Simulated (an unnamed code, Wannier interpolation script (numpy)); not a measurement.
# 1T NiF2 monolayer: topological class of the filled bands

Aim: the topological invariants of the filled bands of 1T NiF2 monolayer with spin–orbit coupling.

Method: PBE, plane waves, spinors with spin–orbit coupling, in the unnamed code.

### Step 1. Starting point

The cell holds 3 atoms: 1 Ni and 2 F. Cell: a = 2.483 Å, b = 2.483 Å, c = 15.090 Å, α = 90.0°, β = 90.0°, γ = 120.0°. own sheet built from covalent radii, 13 A of vacuum; start for a relaxation. Vacuum lies along c.

 

### Step 2. Coarse relaxation

The built sheet is only a guess, so atoms and in-plane cell are relaxed first, cheaply: no spin–orbit coupling and a coarse mesh. The height of the cell is held.

input.yaml reads:

```yaml
crystal:
  lattice:
    - [2.48332, 0.0, 0.0]
    - [-1.24166, 2.150618, 0.0]
    - [0.0, 0.0, 15.09]
  atoms:
    - { symbol: Ni, position: [0.0, 0.0, 0.5], spin: 2.0 }
    - { symbol: F, position: [0.33333333, 0.66666667, 0.56921041] }
    - { symbol: F, position: [0.66666667, 0.33333333, 0.43078959] }
magnetization:
  spin_polarized: true
kpoints:
  mp_grid: { grid: [8, 8, 1] }
scf:
  occupations: { method: fermi_dirac, width: 0.05 }
  max_iter: 100
  lower_state_search: "off"
hamiltonian:
  xc: pbe
  pseudopotentials: { kind: paw, paw: { folder: soft_1 } }
relax:
  adjacent_minimum: "off"
  f_tol: 0.05
  max_steps: 40
  cell: { fix: [c, alpha, beta] }
```

Launch:

```sh
dft run input.yaml --threads 4 --pin off --max-ram 10240MiB --backend cpu --events-out ev --progress --plain --runs-dir out
```

Numbers of over 12 decimals in the logs are rounded to 6 here.

Output:

```text
Engine: dft, x86_64-unknown-linux-gnu
Pseudopotentials: kind: paw
Pseudopotential: Ni, paw, valence charge 18, recommended cutoff 420 eV (normal), soft_1/Ni.paw
Pseudopotential: F, paw, valence charge 7, recommended cutoff 420 eV (normal), soft_1/F.paw
Functional definition: PBE
  parameter kappa = 0.804
  parameter beta = 0.066725
[...]
F+E_penalty+E_count = -7455.82372717 eV   max|allowed force component| = 3.840e-3 eV/Å   (the final SCF, on the basis selected at the relaxed cell)
  cell:  # Å, volume = 125.5023 Å³
    - [3.098959, 0, 0]
    - [-1.549479, 2.683777, 0]
    - [0, 0, 15.09]
  atoms:
    - { symbol: Ni, position: [0, 0, 0.5] }
    - { symbol: F, position: [0.333333, 0.666667, 0.564997] }
    - { symbol: F, position: [0.666667, 0.333333, 0.435003] }
[key lines of the parts left out:]
SCF converged after 10 iterations
Magnetization: 2.0000 μB (17.0000 up, 15.0000 down)
Free energy (F): -7455.823727 eV
Fermi energy:    -2.760230 eV
P = ⅓ Tr σ = 0.0030 GPa (0.030 kbar)
```

Elapsed: 6.5 s, on 4 threads of Intel Xeon 6975P-C (Granite Rapids), shared host; peak memory 0.45 GiB.

Step by step:

```
step  energy less that of the first step (eV)  largest force component (eV/Å)  pressure (GPa)  volume (Å³)
   1                                   0.0000                          6.6564           36.59        80.59
   2                                  -1.9228                          3.3893           19.36        88.66
   3                                  -2.9091                          1.1757            7.72        97.15
   4                                  -3.1886                          0.1591            0.59       105.87
   5                                  -3.1924                          0.0299           -0.44       107.23
  6*                                  -3.4770                          0.0466            3.16       107.23
   7                                  -3.6068                          0.1692            1.44       113.34
   8                                  -3.6789                          0.1049           -0.19       122.85
   9                                  -3.6792                          0.0161           -0.08       123.35
  10                                  -3.6796                          0.0031           -0.01       123.20
 11*                                  -3.7198                          0.0083            0.36       123.20
  12                                  -3.7217                          0.0048            0.09       124.86
  13                                  -3.7214                          0.0042            0.00       125.50
 14*                                  -3.7237                          0.0038            0.00       125.50
```

Relaxation steps marked * repeat the geometry before them on a plane-wave basis chosen anew for their cell, so energy and pressure can jump there.

The run keeps the 12 symmetry operations that it works with, so distortions that break them were not tested.

| cell as run | before | after | change |
| --- | --- | --- | --- |
| a (Å) | 2.483 | 3.099 | +24.8 % |
| b (Å) | 2.483 | 3.099 | +24.8 % |

The atoms that moved most (Å, along periodic axes as changes of fractional coordinates times the final cell, across vacuum about the mean position):

```csv
atom,dx,dy,dz,length
F3,0.000,0.000,0.064,0.064
F2,0.000,0.000,-0.064,0.064
```

The relaxed structure:

```
Ni F
1.0
     3.09896    0.00000    0.00000
    -1.54948    2.68378    0.00000
     0.00000    0.00000   15.09000
Ni F
1 2
Cartesian
  0.0000 0.0000 7.5450
  0.0000 1.7892 8.5258
  1.5495 0.8946 6.5642
```

### Step 3. Relaxation

A finer mesh and a tighter force limit carry the relaxation on; a new start also renews the basis for the changed cell.

input.yaml, the sections that differ from step 2:

```yaml
crystal:
  lattice:
    - [3.0989589794, 0.0, 0.0]
    - [-1.5494794897, 2.6837772014, 0.0]
    - [0.0, 0.0, 15.09]
  atoms:
    - { symbol: Ni, position: [0.0, 0.0, 0.5], spin: 2.0 }
    - { symbol: F, position: [0.3333333333, 0.6666666667, 0.5649972068] }
    - { symbol: F, position: [0.6666666667, 0.3333333333, 0.4350027932] }
kpoints:
  mp_grid: { grid: [9, 9, 1] }
relax:
  adjacent_minimum: "off"
  f_tol: 0.01
  max_steps: 60
  cell: { fix: [c, alpha, beta] }
# magnetization, scf, hamiltonian: as in step 2
```

Output:

```text
[...]
Crystal: 3 atoms, lattice volume = 125.502 Å³
Basis set: ecut = 420 eV, 2427 PW (Γ), exchange–correlation on 48×48×216 points (8 copies of the dense FFT grid, shifted against one another)
Bands: 21, of which v1, the nominal top of the filled ones, is band 16 counted from 1 (15 counted from 0)
Symmetry: 12 space group operations
[...]
P = ⅓ Tr σ = 0.0035 GPa (0.035 kbar)
--- Relaxed structure (1 steps of the walk, 1 accepted, 1 SCFs on fresh bases) ---
[...]
cell:  # Å, volume = 125.5023 Å³
    - [3.098959, 0.0, 0.0]
    - [-1.549479, 2.683777, 0.0]
    - [0.0, 0.0, 15.09]
  atoms:
    - { symbol: Ni, position: [0.0, 0.0, 0.500000] }
    - { symbol: F, position: [0.333333, 0.666667, 0.564997] }
    - { symbol: F, position: [0.666667, 0.333333, 0.435003] }
[key lines of the parts left out:]
SCF converged after 6 iterations
Magnetization: 2.0000 μB (17.0000 up, 15.0000 down)
Free energy (F): -7455.823667 eV
Fermi energy:    -2.760361 eV
```

Wall time 1.3 s (4 threads); peak memory 0.45 GiB; 4.4 s of CPU time.

Little changed from the start: no atom moved by 0.005 Å and no cell edge by 0.1 %.

The relaxations use PAW potentials, the runs below norm-conserving ones.

### Step 4. Self-consistent run, the unnamed code

Spin–orbit coupling can change the order of the bands, so the run uses two-component states.

Starting order: parallel moments, majority spin along (0.00, 0.00, 1.00).

input.yaml reads:

```yaml
crystal:
  lattice:
    - [3.0989589794, 0.0, 0.0]
    - [-1.5494794897, 2.6837772014, 0.0]
    - [0.0, 0.0, 15.09]
  atoms:
    - { symbol: Ni, position: [0.0, 0.0, 0.5], spin: 2.0, spin_axis: [0.0, 0.0, 1.0] }
    - { symbol: F, position: [0.3333333333, 0.6666666667, 0.5649972068] }
    - { symbol: F, position: [0.6666666667, 0.3333333333, 0.4350027932] }
kpoints:
  mp_grid: { grid: [8, 8, 1] }
  band_path:
    path:
      - [0.0, 0.0, 0.0]
      - [0.5, 0.0, 0.0]
      - [0.3333333333, 0.3333333333, 0.0]
      - [0.0, 0.0, 0.0]
    npoints: 15
scf:
  occupations: { method: fermi_dirac, width: 0.05 }
  n_extra_bands: 6
  max_iter: 120
  lower_state_search: "off"
hamiltonian:
  xc: pbe
  pseudopotentials: { kind: nc_fr }
magnetization:
  noncollinear: true
  spin_orbit: true
basis:
  ecutwfc: 1070.0
output:
  write_bands: true
  eigenvalues: true
checkpoint:
  write: ck
```

Output:

```text
Warning: basis.ecutwfc = 1070 eV is below the records' recommended 1333.357926 eV, and the density's cutoff is lower with it unless basis.ecutrho_ratio is high enough to keep the records' density cutoff: compare with a run at a higher cutoff
[...]
Crystal: 3 atoms, lattice volume = 125.502 Å³
Basis set: ecut = 1070 eV, 9987 PW (Γ)
[...]
k-point 0: bands = [... 28 lower, -4.0051, -3.9925, -3.9710, -3.4364, -1.5070, -1.4741, 0.3780, 0.5857, ... 2 higher]
  k-point 1: bands = [... 28 lower, -4.1176, -3.9598, -3.9134, -3.4473, -1.6603, -1.5076, 0.9074, 1.1201, ... 2 higher]
  k-point 2: bands = [... 28 lower, -4.2579, -3.9024, -3.8158, -3.5266, -1.9006, -1.5309, 2.2286, 2.4579, ... 2 higher]
  k-point 9: bands = [... 28 lower, -4.4496, -3.8531, -3.7587, -3.6618, -1.8404, -1.7356, 5.6963, 6.0753, ... 2 higher]
[key lines of the parts left out:]
SCF converged after 14 iterations
Magnetization: |M| = 1.9936 μB,  M = (+0.0000, -0.0000, +1.9936) μB
Free energy (F): -5907.137077 eV
Fermi energy:    -2.717735 eV
```

The job ended after 23 s (4 threads; peak memory 1.6 GiB).

Numbers from this step:

| Property | Result |
| --- | --- |
| Fermi energy | -2.718 eV |
| gap, the smaller of mesh and path | 1.48 eV |
| magnetization | 1.994 μB |

The run ends ferromagnetic, in the typed pattern.

The cutoff lies under the one recommended for these potentials, to save time; total energies need not be converged at it.

### Step 5. Topological invariants

The run restarts from the converged density, follows the filled states over planes of the zone, and reads parities where the symmetry of the state allows it.

input.yaml, the sections that differ from step 4:

```yaml
kpoints:
  mp_grid: { grid: [8, 8, 1] }
checkpoint:
  read: ck
output:
  topological_invariants: true
# crystal, scf, hamiltonian, magnetization, basis: as in step 4
```

Output:

```text
[...]
Crystal: 3 atoms, lattice volume = 125.502 Å³
Basis set: ecut = 1070 eV, 9987 PW (Γ)
Bands: 38, of which v1, the nominal top of the filled ones, is band 32 counted from 1 (31 counted from 0)
Symmetry: 6 space group operations + 6 with time reversal
[...]
k-points: 10 of 64 (time reversal used)
[...]
the run has no time-reversal symmetry; each plane has a Chern number C
  bands 32 and 33 are separated throughout the plane, as estimated from the states at the SCF's k-points
  smallest direct gap kept (no minimum is searched for): 1.6260 eV, known to 2.4e-4 eV, at k = (0.0000, 0.2500, 0.0000) in reciprocal vectors
  plane       C
  k3 = 0      0
[key lines of the parts left out:]
Converged-ψ floor refinement (derivative, response, wavefunction or occupation consumer): ⟨swp⟩=7.7  Hψ=1333  notcnv=0
SCF converged after 3 iterations
Magnetization: |M| = 1.9936 μB,  M = (+0.0000, -0.0000, +1.9936) μB
Free energy (F): -5907.137077 eV
Fermi energy:    -2.717752 eV
```

Run time: 15 s. Hardware: 4 threads; peak memory 1.6 GiB.

Planes of the zone:

```
normal   place          result
    b3  centre  Chern number 0
```

All planes carry Chern number 0, so the filled bands give no quantised Hall current.

### Step 6. Results

```
direct gap between filled and empty bands : open
Chern numbers of the planes               : 0
```

What this shows: All planes carry Chern number 0, so the filled bands give no quantised Hall current. The typed magnetic state was kept; it was not shown to be the lowest, and a real sample may order otherwise. Without a Hubbard U, semilocal functionals describe the d shells of such compounds poorly.

[Logs and program files are shortened in this print: banners, set-up blocks, solver, clock and traceback lines can be left out without a mark of their own.]

[Logs are printed without paths, hosts, clocks, repeated set-up lines and the standing remarks that a program may print on its own settings, such as how far it seeks lower states.]

[Hosts, paths, dates, database ids (printed as entryN), source tags and the programs' standing remarks are cut or masked in the printed files.]

[Where a cell is said to come from a database of computed structures, the database is the Materials Project.]

[Lattice constants of own cells that a recipe calls measured were typed without a cited source.]
